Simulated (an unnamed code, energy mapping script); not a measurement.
## NaTiS2 in the alpha-NaFeO2 structure: J from the energies of magnetic orders

How strongly do the moments of NaTiS2 in the alpha-NaFeO2 structure couple under PBEsol+U (0.99 eV)? The plan is to run several orders and fit a Heisenberg model.

Main program and level: unnamed code; PBEsol with U = 0.99 eV on Ti d, ortho-atomic projectors; plane waves, U on orthogonalised atomic orbitals unless named otherwise, collinear spin, no spin–orbit coupling.

Most raw output is cut from this account.

In doubt: warnings of the run leave room for a lower electronic state (steps 5, 7), so energies may not be the lowest and differences between runs may mislead.

## (1) The structure

Symmetry: R-3m, No. 166, trigonal system. The conventional cell has a = 3.593 Å, b = 3.593 Å, c = 19.228 Å, α = 90.00°, β = 90.00°, γ = 120.00°. Nearest to Na lie 6 S at 2.76 Å. Nearest to Ti lie 6 S at 2.49 Å. Nearest to S lie 3 Ti at 2.49 Å and 3 Na at 2.76 Å. alpha-NaFeO2 prototype, lattice guessed from radii. Farther neighbours and most contacts between anions are not listed.

This cell was built for the study (alpha-NaFeO2 prototype, lattice guessed from radii), not taken from an experiment; the compound need not form in this structure.

The cell was relaxed beforehand in the unnamed code under PBEsol with U = 3 eV on Ti d, ortho-atomic projectors, D3(BJ) dispersion, from parallel moments.

The U corrects the self-interaction that lets semilocal functionals spread d and f electrons too far. Its value here is typed, not computed.

## (2) A first run with parallel moments

One run in the crystal's own cell, under PBEsol with U = 2.4 eV on Ti d, ortho-atomic projectors, shows which elements keep a moment. Transition or f elements with 0.3 μB or more enter the spin model; moments induced on other atoms do not.

Input file input.yaml:

```yaml
crystal:
  lattice:
    - [1.796319941, 1.037105801, 6.409427799]
    - [-1.796319941, 1.037105801, 6.409427799]
    - [0.0, -2.074211602, 6.409427799]
  atoms:
    - { symbol: Na, position: [0.0, 0.0, 0.0] }
    - { symbol: Ti, position: [0.5, 0.5, 0.5], spin: 1.0 }
    - { symbol: S, position: [0.23866509, 0.23866509, 0.23866509] }
    - { symbol: S, position: [0.76133491, 0.76133491, 0.76133491] }
magnetization:
  spin_polarized: true
kpoints:
  mp_grid: { grid: [8, 8, 8] }
hamiltonian:
  xc: pbesol
  hubbard:
    sites: [{ species: Ti, l: d, u_eff: 2.4 }]
    projectors: ortho-atomic
scf:
  occupations: { method: fermi_dirac, width: 0.05 }
output:
  eigenvalues: true
```

Started as:

```
> dft run input.yaml --threads 4 --pin off --max-ram 8192MiB --backend cpu --events-out ev --progress --plain --runs-dir out
```

Run time: 21 s. Hardware: 4 threads of Arm Neoverse V2, shared host; peak memory 1.3 GiB.

Spin moment in the sphere by atom:

```csv
atom,spin moment in the sphere (μB)
Na1,0.001
Ti2,0.805
S3,-0.020
S4,-0.020
```

The run ends ferromagnetic; Ti carries the moments.

## (3) A run to fix the orbital filling

A corrected shell can settle in several orbital fillings. One parallel run, with an occupation width a fifth wider than the orders use, therefore is to supply the occupation matrices. All orders start from them.

input.yaml, the sections that differ from step 2:

```yaml
kpoints:
  mp_grid: { grid: [7, 7, 7] }
hamiltonian:
  xc: pbesol
  hubbard:
    sites: [{ species: Ti, l: d, u_eff: 0.99 }]
    projectors: ortho-atomic
scf:
  occupations: { method: fermi_dirac, width: 0.06 }
# crystal, magnetization, output: as in step 2
```

Wall time 12 s (4 threads); peak memory 0.61 GiB; 44 s of CPU time.

Numbers from this step:

- final state: ferromagnetic
- electrons in the corrected shells: 2.729 e
- largest moment: 0.744 μB

## (4) Parallel start in cell A (8 atoms)

Each cell gets its own parallel run on the same mesh, so that most of the mesh error cancels in the differences.

Input file input.yaml:

```yaml
crystal:
  lattice:
    - [-3.592639882, 0.0, 0.0]
    - [0.0, 6.222634806, 0.0]
    - [1.796319941, -1.037105801, -6.409427799]
  atoms:
    - { symbol: Na, position: [0.0, 0.0, 0.0] }
    - { symbol: Na, position: [0.5, 0.5, 0.0] }
    - { symbol: Ti, position: [0.25, 0.75, 0.5], spin: 1.0 }
    - { symbol: Ti, position: [0.75, 0.25, 0.5], spin: 1.0 }
    - { symbol: S, position: [0.642002365, 0.880667455, 0.28400473] }
    - { symbol: S, position: [0.142002365, 0.380667455, 0.28400473] }
    - { symbol: S, position: [0.857997635, 0.619332545, 0.71599527] }
    - { symbol: S, position: [0.357997635, 0.119332545, 0.71599527] }
magnetization:
  spin_polarized: true
kpoints:
  mp_grid: { grid: [7, 4, 7] }
hamiltonian:
  xc: pbesol
  hubbard:
    sites:
      - { species: Ti, l: d, u_eff: 0.99 }
      - { site: 2, l: d, u_eff: 0.99, starting_ns: [{ spin: up, occupation_matrix: ti2_major }, { spin: down, occupation_matrix: ti2_minor }] }
      - { site: 3, l: d, u_eff: 0.99, starting_ns: [{ spin: up, occupation_matrix: ti2_major }, { spin: down, occupation_matrix: ti2_minor }] }
    projectors: ortho-atomic
    occupation_matrices:
      ti2_major:
        matrix:
          - [0.432, 0.0, 0.0, 0.0, 0.0]
          - [0.0, 0.405, 0.0, 0.0, 0.052]
          - [0.0, 0.0, 0.405, 0.052, 0.0]
          - [0.0, 0.0, 0.052, 0.313, 0.0]
          - [0.0, 0.052, 0.0, 0.0, 0.313]
      ti2_minor:
        matrix:
          - [0.092, 0.0, 0.0, 0.0, 0.0]
          - [0.0, 0.216, 0.0, 0.0, -0.085]
          - [0.0, 0.0, 0.216, -0.085, 0.0]
          - [0.0, 0.0, -0.085, 0.168, 0.0]
          - [0.0, -0.085, 0.0, 0.0, 0.168]
scf:
  occupations: { method: fermi_dirac, width: 0.05 }
output:
  eigenvalues: true
  write_density: true
  write_potential: true
  elf: true
  volumetric_format: npy
```

Wall time 15 s (4 threads); peak memory 0.91 GiB; 58 s of CPU time.

Spin moment in the sphere by atom:

```csv
atom,spin moment in the sphere (μB)
Na1,0.000
Na2,0.000
Ti3,0.752
Ti4,0.752
S5,-0.021
S6,-0.021
S7,-0.021
S8,-0.021
```

The run ends ferromagnetic.

Spin density in the ab plane at fractional z = 0.000, with atoms of Na within 0.2 Å of it.

Values in units of 1e-3 e/Å³, 24 rows by 14 columns, each cell a mean:
```
-0.7 -0.4  0.1  0.4  0.7  0.9  1.1  1.2  1.1  0.9  0.6  0.3  0.0 -0.5
-0.1  0.0  0.3  0.5  0.8  1.1  1.4  1.5  1.3  1.1  0.8  0.5  0.2  0.0
 0.3  0.4  0.5  0.7  1.0  1.4  1.7  1.7  1.6  1.3  0.9  0.6  0.5  0.3
 0.7  0.7  0.7  0.9  1.2  1.5  1.8  1.9  1.8  1.5  1.1  0.8  0.7  0.7
 1.0  1.0  1.0  1.1  1.2  1.5  1.7  1.8  1.7  1.5  1.2  1.0  1.0  1.0
 1.4  1.3  1.2  1.1  1.2  1.3  1.5  1.6  1.5  1.3  1.2  1.1  1.2  1.4
 1.8  1.7  1.4  1.2  1.1  1.0  1.1  1.1  1.1  1.0  1.1  1.2  1.5  1.7
 1.9  1.8  1.5  1.1  0.9  0.8  0.7  0.7  0.7  0.8  0.9  1.2  1.5  1.8
 1.8  1.7  1.4  1.0  0.7  0.5  0.5  0.4  0.5  0.6  0.8  1.1  1.5  1.7
 1.5  1.4  1.1  0.8  0.5  0.3  0.1  0.0  0.1  0.3  0.6  0.9  1.2  1.4
 1.2  1.1  0.9  0.6  0.4  0.0 -0.4 -0.6 -0.3  0.1  0.4  0.7  1.0  1.2
 1.1  1.0  0.8  0.6  0.3 -0.1 -0.7 -1.0 -0.6  0.0  0.4  0.6  0.8  1.0
 1.2  1.1  0.9  0.6  0.3  0.0 -0.5 -0.7 -0.4  0.1  0.4  0.7  0.9  1.1
 1.5  1.3  1.1  0.8  0.5  0.2  0.0 -0.1  0.0  0.3  0.5  0.8  1.1  1.4
 1.7  1.6  1.3  0.9  0.6  0.5  0.3  0.3  0.4  0.5  0.7  1.0  1.4  1.7
 1.9  1.8  1.5  1.1  0.8  0.7  0.7  0.7  0.7  0.7  0.9  1.2  1.5  1.8
 1.8  1.7  1.5  1.2  1.0  1.0  1.0  1.0  1.0  1.0  1.1  1.2  1.5  1.7
 1.6  1.5  1.3  1.2  1.1  1.2  1.4  1.4  1.3  1.2  1.1  1.2  1.3  1.5
 1.1  1.1  1.0  1.1  1.2  1.5  1.7  1.8  1.7  1.4  1.2  1.1  1.0  1.1
 0.7  0.7  0.8  0.9  1.2  1.5  1.8  1.9  1.8  1.5  1.1  0.9  0.8  0.7
 0.4  0.5  0.6  0.8  1.1  1.5  1.7  1.8  1.7  1.4  1.0  0.7  0.5  0.5
 0.0  0.1  0.3  0.6  0.9  1.2  1.4  1.5  1.4  1.1  0.8  0.5  0.3  0.1
-0.6 -0.3  0.1  0.4  0.7  1.0  1.2  1.2  1.1  0.9  0.6  0.4  0.0 -0.4
-1.0 -0.6  0.0  0.4  0.6  0.8  1.0  1.1  1.0  0.8  0.6  0.3 -0.1 -0.7
```
Columns run along a (3.6 Å), rows up along b (6.2 Å). Atoms in or near the plane, at fractional coordinates: Na at (0.00, 0.00), Na at (0.50, 0.50).

ELF in the ab plane at fractional z = 0.000, with atoms of Na within 0.2 Å of it. It is the smooth field of the valence electrons, not physical close to the nuclei.

Ten even steps from '0' (0.02) to '9' (0.61), each cell a mean:
```
58940000000697
99710011000389
75200012100036
00000122210000
00000122210000
00000011100000
21100000000012
22100000000012
21000134310012
11002799961001
00005986894000
00007953695000
00006975894000
10003899971001
21000367520001
22100000000012
22100000000012
11000000000001
00000122110000
00000122210000
43100122100013
99610011100279
68940000000598
36950000000795
```
Columns run along a (3.6 Å), rows up along b (6.2 Å). Atoms in or near the plane, at fractional coordinates: Na at (0.00, 0.00), Na at (0.50, 0.50).

## (5) Compensated +− start in cell A (8 atoms)

This order reverses 4 of the 6 neighbours at 3.59 Å and 2 of the 6 neighbours at 6.74 Å, counted for an average magnetic atom.

input.yaml, as its differences from that of step 4:

```diff
@@ -9,3 +9,3 @@
     - { symbol: Ti, position: [0.25, 0.75, 0.5], spin: 1.0 }
-    - { symbol: Ti, position: [0.75, 0.25, 0.5], spin: 1.0 }
+    - { symbol: Ti, position: [0.75, 0.25, 0.5], spin: -1.0 }
     - { symbol: S, position: [0.642002365, 0.880667455, 0.28400473] }
@@ -24,3 +24,3 @@
       - { site: 2, l: d, u_eff: 0.99, starting_ns: [{ spin: up, occupation_matrix: ti2_major }, { spin: down, occupation_matrix: ti2_minor }] }
-      - { site: 3, l: d, u_eff: 0.99, starting_ns: [{ spin: up, occupation_matrix: ti2_major }, { spin: down, occupation_matrix: ti2_minor }] }
+      - { site: 3, l: d, u_eff: 0.99, starting_ns: [{ spin: up, occupation_matrix: ti2_minor }, { spin: down, occupation_matrix: ti2_major }] }
     projectors: ortho-atomic
```

The job ended after 2.9 min (4 threads; peak memory 2.2 GiB).

Spin moment in the sphere by atom:

```csv
atom,spin moment in the sphere (μB)
Na1,0.000
Na2,0.000
Ti3,0.752
Ti4,0.752
S5,-0.021
S6,-0.021
S7,-0.021
S8,-0.021
```

The run ends ferromagnetic, not as typed: a moment turned or collapsed in the SCF or in the program's search for a lower state.

Spin density in the ab plane at fractional z = 0.000, with atoms of Na within 0.2 Å of it.

Ten even steps from '0' (-1.00 × 1e-3 e/Å³) to '9' (1.94 × 1e-3 e/Å³), each cell a mean:
```
01345677765431
23456788775543
44556899876544
55567899987655
66667899987666
87777788877778
99876677767789
99876655566789
99865544456789
88765433345678
77654321234567
76654200134566
77654310134567
87755432345678
98765444455689
99876555556789
99876666666789
88777788777778
77677899987667
55667899987665
44567899986554
33456788876543
12345677765432
01345667665420
```
Columns run along a (3.6 Å), rows up along b (6.2 Å). Atoms in or near the plane, at fractional coordinates: Na at (0.00, 0.00), Na at (0.50, 0.50).

ELF in the ab plane at fractional z = 0.000, with atoms of Na within 0.2 Å of it. It is the smooth field of the valence electrons, not physical close to the nuclei.

Ten even steps from '_' (0.02) to '@' (0.61), each cell a mean:
```
++%%@@==______________**@@##
@@@@##..____....______--%%@@
##++::______..::..______--**
__________..::::::..________
__________..::::::..________
____________......__________
::....__________________..::
::::..__________________..::
::..______..--==--..____..::
....____::##@@@@@@**..____..
________++@@%%**%%@@==______
________##@@++--**@@++______
________**@@##++%%@@==______
..______--%%@@@@@@##..____..
::..______--**##++::______..
::::..__________________..::
::::..__________________..::
....______________________..
__________..::::....________
__________..::::::..________
==--..____..::::..______..--
@@@@**..____......____::##@@
**%%@@==______________++@@%%
--**@@++______________##@@++
```
Columns run along a (3.6 Å), rows up along b (6.2 Å). Atoms in or near the plane, at fractional coordinates: Na at (0.00, 0.00), Na at (0.50, 0.50).

## (6) Order 3: parallel, cell B of 12 atoms

The parallel order again, as the reference for this cell.

Input file input.yaml:

```yaml
crystal:
  lattice:
    - [1.796319941, -3.111317403, 0.0]
    - [-1.796319941, -1.037105801, -6.409427799]
    - [7.185279764, 6.222634806, 0.0]
  atoms:
    - { symbol: Na, position: [0.0, 0.0, 0.0] }
    - { symbol: Na, position: [0.666666667, 0.0, 0.333333333] }
    - { symbol: Na, position: [0.333333333, 0.0, 0.666666667] }
    - { symbol: Ti, position: [0.833333333, 0.5, 0.666666667], spin: 1.0 }
    - { symbol: Ti, position: [0.5, 0.5, 0.0], spin: 1.0 }
    - { symbol: Ti, position: [0.166666667, 0.5, 0.333333333], spin: 1.0 }
    - { symbol: S, position: [0.92044497, 0.28400473, 0.84088994] }
    - { symbol: S, position: [0.587111637, 0.28400473, 0.174223273] }
    - { symbol: S, position: [0.253778303, 0.28400473, 0.507556607] }
    - { symbol: S, position: [0.746221697, 0.71599527, 0.492443393] }
    - { symbol: S, position: [0.412888363, 0.71599527, 0.825776727] }
    - { symbol: S, position: [0.07955503, 0.71599527, 0.15911006] }
magnetization:
  spin_polarized: true
kpoints:
  mp_grid: { grid: [6, 4, 6] }
hamiltonian:
  xc: pbesol
  hubbard:
    sites:
      - { species: Ti, l: d, u_eff: 0.99 }
      - { site: 3, l: d, u_eff: 0.99, starting_ns: [{ spin: up, occupation_matrix: ti2_major }, { spin: down, occupation_matrix: ti2_minor }] }
      - { site: 4, l: d, u_eff: 0.99, starting_ns: [{ spin: up, occupation_matrix: ti2_major }, { spin: down, occupation_matrix: ti2_minor }] }
      - { site: 5, l: d, u_eff: 0.99, starting_ns: [{ spin: up, occupation_matrix: ti2_major }, { spin: down, occupation_matrix: ti2_minor }] }
    projectors: ortho-atomic
    occupation_matrices:
      ti2_major:
        matrix:
          - [0.432, 0.0, 0.0, 0.0, 0.0]
          - [0.0, 0.405, 0.0, 0.0, 0.052]
          - [0.0, 0.0, 0.405, 0.052, 0.0]
          - [0.0, 0.0, 0.052, 0.313, 0.0]
          - [0.0, 0.052, 0.0, 0.0, 0.313]
      ti2_minor:
        matrix:
          - [0.092, 0.0, 0.0, 0.0, 0.0]
          - [0.0, 0.216, 0.0, 0.0, -0.085]
          - [0.0, 0.0, 0.216, -0.085, 0.0]
          - [0.0, 0.0, -0.085, 0.168, 0.0]
          - [0.0, -0.085, 0.0, 0.0, 0.168]
scf:
  occupations: { method: fermi_dirac, width: 0.05 }
output:
  eigenvalues: true
```

Elapsed: 24 s, on 4 threads; peak memory 1.4 GiB; 95 s of CPU time.

The run ends ferromagnetic. For each magnetic atom its energy differs from the parallel run of the first cell by -1.19 meV, an error that one common reference would have brought in.

## (7) Order 4: uncompensated ++−, cell B of 12 atoms

This order reverses 2.67 of the 6 neighbours at 3.59 Å and 2.67 of the 6 neighbours at 6.74 Å, counted for an average magnetic atom.

input.yaml, as its differences from that of step 6:

```diff
@@ -11,3 +11,3 @@
     - { symbol: Ti, position: [0.5, 0.5, 0.0], spin: 1.0 }
-    - { symbol: Ti, position: [0.166666667, 0.5, 0.333333333], spin: 1.0 }
+    - { symbol: Ti, position: [0.166666667, 0.5, 0.333333333], spin: -1.0 }
     - { symbol: S, position: [0.92044497, 0.28400473, 0.84088994] }
@@ -29,3 +29,3 @@
       - { site: 4, l: d, u_eff: 0.99, starting_ns: [{ spin: up, occupation_matrix: ti2_major }, { spin: down, occupation_matrix: ti2_minor }] }
-      - { site: 5, l: d, u_eff: 0.99, starting_ns: [{ spin: up, occupation_matrix: ti2_major }, { spin: down, occupation_matrix: ti2_minor }] }
+      - { site: 5, l: d, u_eff: 0.99, starting_ns: [{ spin: up, occupation_matrix: ti2_minor }, { spin: down, occupation_matrix: ti2_major }] }
     projectors: ortho-atomic
```

It took 3.1 min on 4 threads; peak memory 1.8 GiB.

The run ends ferrimagnetic, 41.90 meV a magnetic atom above the parallel order of its cell, a difference that unlike orbital or electronic states can set, not exchange alone (energies taken at zero occupation width, not the printed F).

## (8) Order 5: parallel, cell C of 8 atoms

Input file input.yaml:

```yaml
crystal:
  lattice:
    - [1.796319941, -3.111317403, 0.0]
    - [3.592639882, 0.0, 0.0]
    - [1.796319941, -1.037105801, 12.818855598]
  atoms:
    - { symbol: Na, position: [0.0, 0.0, 0.0] }
    - { symbol: Na, position: [0.5, 0.5, 0.5] }
    - { symbol: Ti, position: [0.75, 0.75, 0.75], spin: 1.0 }
    - { symbol: Ti, position: [0.25, 0.25, 0.25], spin: 1.0 }
    - { symbol: S, position: [0.880667455, 0.880667455, 0.357997635] }
    - { symbol: S, position: [0.380667455, 0.380667455, 0.857997635] }
    - { symbol: S, position: [0.619332545, 0.619332545, 0.142002365] }
    - { symbol: S, position: [0.119332545, 0.119332545, 0.642002365] }
magnetization:
  spin_polarized: true
kpoints:
  mp_grid: { grid: [7, 7, 7] }
hamiltonian:
  xc: pbesol
  hubbard:
    sites:
      - { species: Ti, l: d, u_eff: 0.99 }
      - { site: 2, l: d, u_eff: 0.99, starting_ns: [{ spin: up, occupation_matrix: ti2_major }, { spin: down, occupation_matrix: ti2_minor }] }
      - { site: 3, l: d, u_eff: 0.99, starting_ns: [{ spin: up, occupation_matrix: ti2_major }, { spin: down, occupation_matrix: ti2_minor }] }
    projectors: ortho-atomic
    occupation_matrices:
      ti2_major:
        matrix:
          - [0.432, 0.0, 0.0, 0.0, 0.0]
          - [0.0, 0.405, 0.0, 0.0, 0.052]
          - [0.0, 0.0, 0.405, 0.052, 0.0]
          - [0.0, 0.0, 0.052, 0.313, 0.0]
          - [0.0, 0.052, 0.0, 0.0, 0.313]
      ti2_minor:
        matrix:
          - [0.092, 0.0, 0.0, 0.0, 0.0]
          - [0.0, 0.216, 0.0, 0.0, -0.085]
          - [0.0, 0.0, 0.216, -0.085, 0.0]
          - [0.0, 0.0, -0.085, 0.168, 0.0]
          - [0.0, -0.085, 0.0, 0.0, 0.168]
scf:
  occupations: { method: fermi_dirac, width: 0.05 }
output:
  eigenvalues: true
```

Wall time 12 s (4 threads); peak memory 0.79 GiB.

The run ends ferromagnetic. For each magnetic atom its energy differs from the parallel run of the first cell by -0.28 meV, an error that one common reference would have brought in.

[end of part 1 of 2]

[Logs and program files are shortened in this print: banners, set-up blocks, solver, clock and traceback lines can be left out without a mark of their own.]

[Logs are printed without paths, hosts, clocks, repeated set-up lines and the standing remarks that a program may print on its own settings, such as how far it seeks lower states.]

[Hosts, paths, dates, database ids (printed as entryN), source tags and the programs' standing remarks are cut or masked in the printed files.]

[Where a cell is said to come from a database of computed structures, the database is the Materials Project.]
